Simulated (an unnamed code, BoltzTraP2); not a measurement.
## RbSrBr3 (invented, perovskite type): deformation potentials from strained cells

What does a small strain do to the gap and valleys of RbSrBr3 (invented, perovskite type)? The cell was relaxed beforehand at this level; its volume lies 12.9 % under that of the starting entry.

Main program and level: unnamed code; DFT PBE, scalar-relativistic, plane waves, PAW.

### Step 1. The structure

Symmetry: Pm-3m, No. 221, cubic system. The conventional cell has a = 5.997 Å, b = 5.997 Å, c = 5.997 Å, α = 90.00°, β = 90.00°, γ = 90.00°. Rb has 12 Br at 4.24 Å nearest. Nearest to Sr lie 6 Br at 3.00 Å. Nearest to Br lie 2 Sr at 3.00 Å and 4 Rb at 4.24 Å. Farther neighbours and most contacts between anions are not listed.

### Step 2. Tighter thresholds

The runs that follow take small differences, which need a base closer to rest than an ordinary relaxation gives.

Contents of input.yaml:

```yaml
crystal:
  lattice:
    - [5.997385001, 0.0, 0.0]
    - [0.0, 5.997385001, 0.0]
    - [0.0, 0.0, 5.997385001]
  atoms:
    - { symbol: Rb, position: [0.0, 0.0, 0.0] }
    - { symbol: Sr, position: [0.5, 0.5, 0.5] }
    - { symbol: Br, position: [0.5, 0.5, 0.0] }
    - { symbol: Br, position: [0.5, 0.0, 0.5] }
    - { symbol: Br, position: [0.0, 0.5, 0.5] }
kpoints:
  mp_grid: { grid: [4, 4, 4] }
hamiltonian:
  xc: pbe
scf:
  occupations: { method: fixed }
output:
  forces: true
  stress: true
  eigenvalues: true
relax:
  adjacent_minimum: "off"
  f_tol: 0.001
  max_steps: 60
  cell: { stress_tol: 0.01 }
```

Started as:

```bash
dft run input.yaml --threads 4 --pin off --max-ram 9216MiB --backend cpu --events-out ev --progress --plain --runs-dir out
```

Numbers of over 12 decimals in the logs are rounded to 6 here.

What it wrote:

```text
Engine: dft, x86_64-unknown-linux-gnu
Pseudopotentials: kind: paw
Pseudopotential: Rb, paw, valence charge 9, recommended cutoff 420 eV (normal), Rb.paw
Pseudopotential: Sr, paw, valence charge 10, recommended cutoff 420 eV (normal), Sr.paw
Pseudopotential: Br, paw, valence charge 7, recommended cutoff 420 eV (normal), Br.paw
Functional definition: PBE
  parameter kappa = 0.804
[...]
cell:  # Å, volume = 215.7177 Å³
    - [5.997385001, 0.0, 0.0]
    - [0.0, 5.997385001, 0.0]
    - [0.0, 0.0, 5.997385001]
  atoms:
    - { symbol: Rb, position: [0.0, 0.0, 0.0] }
    - { symbol: Sr, position: [0.5, 0.5, 0.5] }
    - { symbol: Br, position: [0.5, 0.5, 0.0] }
    - { symbol: Br, position: [0.5, 0.0, 0.5] }
    - { symbol: Br, position: [0.0, 0.5, 0.5] }
[key lines of the parts left out:]
SCF converged after 7 iterations
Free energy (F): -15170.922986 eV
Fermi energy:    1.037454 eV
P = ⅓ Tr σ = 0.0026 GPa (0.026 kbar)
```

The job ended after 1.8 s (4 threads of Intel Xeon 6975P-C (Granite Rapids), shared host; peak memory 0.57 GiB; 5.9 s of CPU time).

Little changed from the start: no atom moved by 0.005 Å and no cell edge by 0.1 %.

This step gave:

```
free energy                         : -15170.9230 eV
pressure                            : 0.002596 GPa
energy per atom                     : -3034.1846 eV
volume per atom                     : 43.14 Å³
VBM k                               : -0.5, -0.5, -0.5
CBM k                               : 0, 0, 0
gap on the ground-state mesh        : 3.877 eV
direct gap on the ground-state mesh : 4.119 eV
```

### Step 3. Curvature at the band edges

The curvature is taken from levels at small steps around each extremum, in 13 directions and at two step lengths.

input.yaml, the sections that differ from step 2:

```yaml
scf:
  occupations: { method: gaussian, width: 0.01 }
  n_extra_bands: 11
output:
  eigenvalues: true
  eigenstates:
    kpoints:
      - [0.0, 0.0, 0.0]
      - [0.007636108, 0.0, 0.0]
      - [0.0, 0.007636108, 0.0]
      - [0.0, 0.0, 0.007636108]
      - [0.005399544, 0.005399544, 0.0]
      - [0.005399544, -0.005399544, 0.0]
      - [0.005399544, 0.0, 0.005399544]
      - [0.005399544, 0.0, -0.005399544]
      [... 151 more points cut here ...]
checkpoint:
  read: start.run
  write: ck
  compress: false
  write_wavefunctions: false
  write_every: 100000
# crystal, kpoints, hamiltonian: as in step 2
# relax: removed
```

What it wrote:

```text
Warning: checkpoint.read: basis.xc_grid differs: saved 2, current 1 (points along each axis for each point of the dense box; where the key is left out runs that use forces, runs that use the stress, dielectric runs by a finite field, finite-displacement phonons, runs of phonons.displacement_patterns under a GGA or a meta-GGA, phonons by method: dfpt, dielectric runs by the response, runs on support functions, runs on [...]
[...]
--- Band table (eV; the first three rows and the last of 10) ---
  k-point 0: bands = [... 16 lower, 0.6031, 0.7953, 0.7953, 0.7953, 4.9148, 6.2706, 6.2706, 6.2706, ... 7 higher]
  k-point 1: bands = [... 16 lower, 0.4999, 0.5511, 0.7441, 0.7441, 5.4810, 6.3606, 6.7553, 6.7553, ... 7 higher]
  k-point 2: bands = [... 16 lower, 0.3437, 0.5011, 0.7182, 0.7182, 6.4662, 6.5829, 6.6299, 7.4413, ... 7 higher]
  k-point 9: bands = [... 16 lower, -0.2557, 1.0375, 1.0375, 1.0375, 6.4084, 7.3341, 7.3341, 7.3341, ... 7 higher]
[key lines of the parts left out:]
SCF converged after 2 iterations
Free energy (F): -15170.923044 eV
Fermi energy:    2.976140 eV
```

Elapsed: 7.1 s, on 4 threads; peak memory 0.82 GiB.

Numbers from this step:

```
gap                                 : 3.877 eV
direct gap on the ground-state mesh : 4.120 eV
least direct gap at the extrema     : 4.120 eV
```

Principal masses from central differences at 0.008 and 0.03 1/Å; none where several bands meet, where no mass tensor could be fitted or where the gap at the point is too small for a parabola. Band extrema:

```
      band  point    k1    k2    k3  valleys in the zone  degeneracy  E - E_VBM (eV)  direct gap there (eV)  m1 (m_e)  m2 (m_e)  m3 (m_e)  DOS mass of one valley (m_e)  conductivity mass (m_e)  non-parabolicity (1/eV)
conduction      Γ     0     0     0                    1           1           3.877                   4.12     0.395     0.395     0.395                         0.395                    0.395                        -
   valence      R  -0.5  -0.5  -0.5                    1           3               0                  5.371         -         -         -                             -                        -                        -
   valence      Γ     0     0     0                    1           3         -0.2422                   4.12         -         -         -                             -                        -                        -
```

The refined gap is 3.877 eV, within a few meV of the value on the ground-state mesh. The valence top is threefold here, which spin–orbit coupling would split.

### Step 4. Strained cell: uniform, +0.5 %

Uniform scaling of the cell gives the volume potentials and the stiffness against it.

The cell differs from the one that the last finished run ended in (a 5.997 → 6.027 Å, b 5.997 → 6.027 Å, c 5.997 → 6.027 Å).

Contents of input.yaml:

```yaml
crystal:
  lattice:
    - [6.027371926, 0.0, 0.0]
    - [0.0, 6.027371926, 0.0]
    - [0.0, 0.0, 6.027371926]
  atoms:
    - { symbol: Rb, position: [0.0, 0.0, 0.0] }
    - { symbol: Sr, position: [0.5, 0.5, 0.5] }
    - { symbol: Br, position: [0.5, 0.5, 0.0] }
    - { symbol: Br, position: [0.5, 0.0, 0.5] }
    - { symbol: Br, position: [0.0, 0.5, 0.5] }
kpoints:
  mp_grid: { grid: [4, 4, 4] }
hamiltonian:
  xc: pbe
scf:
  occupations: { method: gaussian, width: 0.01 }
  n_extra_bands: 9
output:
  forces: true
  stress: true
  eigenvalues: true
  eigenstates: { kpoints: [[0.0, 0.0, 0.0], [0.5, 0.5, 0.5]] }
  write_potential: true
  volumetric_format: npy
```

What it wrote:

```text
[...]
Crystal: 5 atoms, lattice volume = 218.970 Å³
Basis set: ecut = 420 eV, 4337 PW (Γ), exchange–correlation on 90×90×90 points (8 copies of the dense FFT grid, shifted against one another)
Bands: 29, of which v1, the nominal top of the filled ones, is band 20 counted from 1 (19 counted from 0)
Symmetry: 48 space group operations
[...]
k-points: 10 of 64
[...]
k-point 0: bands = [... 16 lower, 0.5172, 0.6960, 0.6960, 0.6960, 4.7921, 6.1744, 6.1744, 6.1744, ... 5 higher]
  k-point 1: bands = [... 16 lower, 0.4167, 0.4673, 0.6470, 0.6470, 5.3503, 6.2622, 6.6463, 6.6463, ... 5 higher]
  k-point 2: bands = [... 16 lower, 0.2654, 0.4192, 0.6229, 0.6229, 6.3649, 6.4424, 6.4815, 7.3105, ... 5 higher]
  k-point 9: bands = [... 16 lower, -0.3327, 0.9395, 0.9395, 0.9395, 6.2930, 7.2158, 7.2158, 7.2158, ... 5 higher]
[key lines of the parts left out:]
SCF converged after 6 iterations
Free energy (F): -15170.920536 eV
Fermi energy:    2.865828 eV
P = ⅓ Tr σ = -0.2404 GPa (-2.404 kbar)
```

Elapsed: 1.1 s, on 4 threads; peak memory 0.58 GiB; 3.6 s of CPU time.

From the run's Fermi level; bands 1 to 20 are filled. Levels at the listed points:

```
 k1   k2   k3  band 18 (eV)  band 19 (eV)  band 20 (eV)  band 21 (eV)  band 22 (eV)  band 23 (eV)
  0    0    0         -2.17         -2.17         -2.17         1.926         3.309         3.309
0.5  0.5  0.5        -1.926        -1.926        -1.926         3.427          4.35          4.35
```

The pressure is -0.24 GPa.

The run ends at a pressure of -0.24 GPa.

### Step 5. Strained cell: uniform, -0.5 %

The same strain reversed: the difference of the two runs gives the linear term.

The cell differs from the one that the last finished run ended in (a 6.027 → 5.967 Å, b 6.027 → 5.967 Å, c 6.027 → 5.967 Å).

Changes to input.yaml since step 4:

```diff
@@ -2,5 +2,5 @@
   lattice:
-    - [6.027371926, 0.0, 0.0]
-    - [0.0, 6.027371926, 0.0]
-    - [0.0, 0.0, 6.027371926]
+    - [5.967398076, 0.0, 0.0]
+    - [0.0, 5.967398076, 0.0]
+    - [0.0, 0.0, 5.967398076]
   atoms:
```

What it wrote:

```text
[...]
Crystal: 5 atoms, lattice volume = 212.498 Å³
Basis set: ecut = 420 eV, 4139 PW (Γ), exchange–correlation on 80×80×80 points (8 copies of the dense FFT grid, shifted against one another)
Bands: 29, of which v1, the nominal top of the filled ones, is band 20 counted from 1 (19 counted from 0)
Symmetry: 48 space group operations
[...]
k-points: 10 of 64
[...]
k-point 0: bands = [... 16 lower, 0.6910, 0.8974, 0.8974, 0.8974, 5.0398, 6.3680, 6.3680, 6.3680, ... 5 higher]
  k-point 1: bands = [... 16 lower, 0.5851, 0.6369, 0.8439, 0.8439, 5.6141, 6.4602, 6.8660, 6.8660, ... 5 higher]
  k-point 2: bands = [... 16 lower, 0.4239, 0.5849, 0.8162, 0.8162, 6.5688, 6.7260, 6.7806, 7.5743, ... 5 higher]
  k-point 9: bands = [... 16 lower, -0.1768, 1.1378, 1.1378, 1.1378, 6.5256, 7.4546, 7.4546, 7.4546, ... 5 higher]
[key lines of the parts left out:]
SCF converged after 6 iterations
Free energy (F): -15170.920346 eV
Fermi energy:    3.088817 eV
P = ⅓ Tr σ = 0.2642 GPa (2.642 kbar)
```

It took 1.1 s on 4 threads; peak memory 0.55 GiB; 3.4 s of CPU time.

From the run's Fermi level; bands 1 to 20 are filled. Levels at the listed points:

```
 k1   k2   k3  band 18 (eV)  band 19 (eV)  band 20 (eV)  band 21 (eV)  band 22 (eV)  band 23 (eV)
  0    0    0        -2.191        -2.191        -2.191         1.951         3.279         3.279
0.5  0.5  0.5        -1.951        -1.951        -1.951         3.437         4.366         4.366
```

The pressure is 0.26 GPa.

The run ends at a pressure of 0.26 GPa.

### Step 6. Strained cell: along z, +0.5 %

A stretch along z lowers the symmetry: it can split degenerate edges and shift valleys on the z axis against those on x and y.

The cell differs from the one that the last finished run ended in (a 5.967 → 5.997 Å, b 5.967 → 5.997 Å, c 5.967 → 6.027 Å).

Changes to input.yaml since step 5:

```diff
@@ -2,5 +2,5 @@
   lattice:
-    - [5.967398076, 0.0, 0.0]
-    - [0.0, 5.967398076, 0.0]
-    - [0.0, 0.0, 5.967398076]
+    - [5.997385001, 0.0, 0.0]
+    - [0.0, 5.997385001, 0.0]
+    - [0.0, 0.0, 6.027371926]
   atoms:
```

What it wrote:

```text
[...]
Crystal: 5 atoms, lattice volume = 216.796 Å³
Basis set: ecut = 420 eV, 4209 PW (Γ), exchange–correlation on 90×90×90 points (8 copies of the dense FFT grid, shifted against one another)
Bands: 29, of which v1, the nominal top of the filled ones, is band 20 counted from 1 (19 counted from 0)
Symmetry: 16 space group operations
[...]
k-points: 18 of 64
[...]
k-point 0: bands = [... 16 lower, 0.5765, 0.7605, 0.7627, 0.7627, 4.8736, 6.2379, 6.2379, 6.2395, ... 5 higher]
  k-point 1: bands = [... 16 lower, 0.4773, 0.5201, 0.7125, 0.7125, 5.4363, 6.3266, 6.7117, 6.7117, ... 5 higher]
  k-point 2: bands = [... 16 lower, 0.3283, 0.4721, 0.6873, 0.6873, 6.4284, 6.5225, 6.5889, 7.3796, ... 5 higher]
  k-point 17: bands = [... 16 lower, -0.2720, 1.0030, 1.0030, 1.0077, 6.3698, 7.2932, 7.2932, 7.2970, ... 5 higher]
[key lines of the parts left out:]
SCF converged after 6 iterations
Free energy (F): -15170.922348 eV
Fermi energy:    2.940676 eV
P = ⅓ Tr σ = -0.0793 GPa (-0.793 kbar)
```

The job ended after 1.4 s (4 threads; peak memory 0.6 GiB).

From the run's Fermi level; bands 1 to 20 are filled. Levels at the listed points:

```
 k1   k2   k3  band 18 (eV)  band 19 (eV)  band 20 (eV)  band 21 (eV)  band 22 (eV)  band 23 (eV)
  0    0    0         -2.18        -2.178        -2.178         1.933         3.297         3.297
0.5  0.5  0.5        -1.938        -1.938        -1.933         3.429         4.353         4.353
```

At this level the gap is 3.87 eV on the k-mesh of the self-consistent run, which can miss the band edges.

### Step 7. Strained cell: along z, -0.5 %

The same strain reversed: the difference of the two runs gives the linear term.

The cell differs from the one that the last finished run ended in (c 6.027 → 5.967 Å).

Changes to input.yaml since step 6:

```diff
@@ -4,3 +4,3 @@
     - [0.0, 5.997385001, 0.0]
-    - [0.0, 0.0, 6.027371926]
+    - [0.0, 0.0, 5.967398076]
   atoms:
```

What it wrote:

```text
[...]
Crystal: 5 atoms, lattice volume = 214.639 Å³
Basis set: ecut = 420 eV, 4159 PW (Γ), exchange–correlation on 90×90×80 points (8 copies of the dense FFT grid, shifted against one another)
Bands: 29, of which v1, the nominal top of the filled ones, is band 20 counted from 1 (19 counted from 0)
Symmetry: 16 space group operations
[...]
k-points: 18 of 64
[...]
k-point 0: bands = [... 16 lower, 0.6366, 0.8283, 0.8283, 0.8307, 4.9561, 6.3018, 6.3035, 6.3035, ... 5 higher]
  k-point 1: bands = [... 16 lower, 0.5229, 0.5825, 0.7759, 0.7759, 5.5259, 6.3948, 6.7996, 6.7996, ... 5 higher]
  k-point 2: bands = [... 16 lower, 0.3592, 0.5305, 0.7494, 0.7494, 6.5044, 6.6439, 6.6713, 7.5040, ... 5 higher]
  k-point 17: bands = [... 16 lower, -0.2201, 1.0675, 1.0723, 1.0723, 6.4474, 7.3713, 7.3754, 7.3754, ... 5 higher]
[key lines of the parts left out:]
SCF converged after 6 iterations
Free energy (F): -15170.922289 eV
Fermi energy:    3.014214 eV
P = ⅓ Tr σ = 0.0888 GPa (0.888 kbar)
```

It took 1.4 s on 4 threads; peak memory 0.6 GiB; 4.8 s of CPU time.

From the run's Fermi level; bands 1 to 20 are filled. Levels at the listed points:

```
 k1   k2   k3  band 18 (eV)  band 19 (eV)  band 20 (eV)  band 21 (eV)  band 22 (eV)  band 23 (eV)
  0    0    0        -2.186        -2.186        -2.183         1.942         3.288         3.289
0.5  0.5  0.5        -1.947        -1.942        -1.942         3.433         4.357         4.361
```

The run ends at a pressure of 0.09 GPa.

### Step 8. Strained cell: shear along [111], +0.5 %

A shear along [111] gives the trigonal potential and C44.

The cell differs from the one that the last finished run ended in (c 5.967 → 5.998 Å, α 90.0 → 89.4°, β 90.0 → 89.4°, γ 90.0 → 89.4°).

Changes to input.yaml since step 7:

```diff
@@ -2,5 +2,5 @@
   lattice:
-    - [5.997385001, 0.0, 0.0]
-    - [0.0, 5.997385001, 0.0]
-    - [0.0, 0.0, 5.967398076]
+    - [5.997385001, 0.029986925, 0.029986925]
+    - [0.029986925, 5.997385001, 0.029986925]
+    - [0.029986925, 0.029986925, 5.997385001]
   atoms:
```

What it wrote:

```text
[...]
Crystal: 5 atoms, lattice volume = 215.702 Å³
Basis set: ecut = 420 eV, 4205 PW (Γ), exchange–correlation on 90×90×90 points (8 copies of the dense FFT grid, shifted against one another)
Bands: 29, of which v1, the nominal top of the filled ones, is band 20 counted from 1 (19 counted from 0)
Symmetry: 12 space group operations
[...]
k-points: 13 of 64
[...]
k-point 0: bands = [... 16 lower, 0.6218, 0.7746, 0.8091, 0.8091, 4.9146, 6.2622, 6.2622, 6.2875, ... 5 higher]
  k-point 1: bands = [... 16 lower, 0.5028, 0.5542, 0.7266, 0.7644, 5.4806, 6.3605, 6.7483, 6.7626, ... 5 higher]
  k-point 2: bands = [... 16 lower, 0.3492, 0.5017, 0.6970, 0.7413, 6.4614, 6.5835, 6.6349, 7.4413, ... 5 higher]
  k-point 12: bands = [... 16 lower, -0.2535, 1.0337, 1.0414, 1.0414, 6.4090, 7.3212, 7.3212, 7.3632, ... 5 higher]
[key lines of the parts left out:]
SCF converged after 6 iterations
Free energy (F): -15170.922152 eV
Fermi energy:    2.978004 eV
P = ⅓ Tr σ = 0.0031 GPa (0.031 kbar)
```

Elapsed: 1.4 s, on 4 threads; peak memory 0.58 GiB; 4.4 s of CPU time.

From the run's Fermi level; bands 1 to 20 are filled. Levels at the listed points:

```
 k1   k2   k3  band 18 (eV)  band 19 (eV)  band 20 (eV)  band 21 (eV)  band 22 (eV)  band 23 (eV)
  0    0    0        -2.203        -2.169        -2.169         1.937         3.284         3.284
0.5  0.5  0.5        -1.944        -1.937        -1.937         3.431         4.343         4.343
```

The run ends at a pressure of 0.00 GPa.

[end of part 1 of 2]

[Launcher and loader lines and one remark on files are left out of these logs.]

[Logs are printed without paths, hosts, clocks, repeated set-up lines and the standing remarks that a program may print on its own settings, such as how far it seeks lower states.]

[Hosts, paths, dates, database ids (printed as entryN), source tags and the programs' standing remarks are cut or masked in the printed files.]
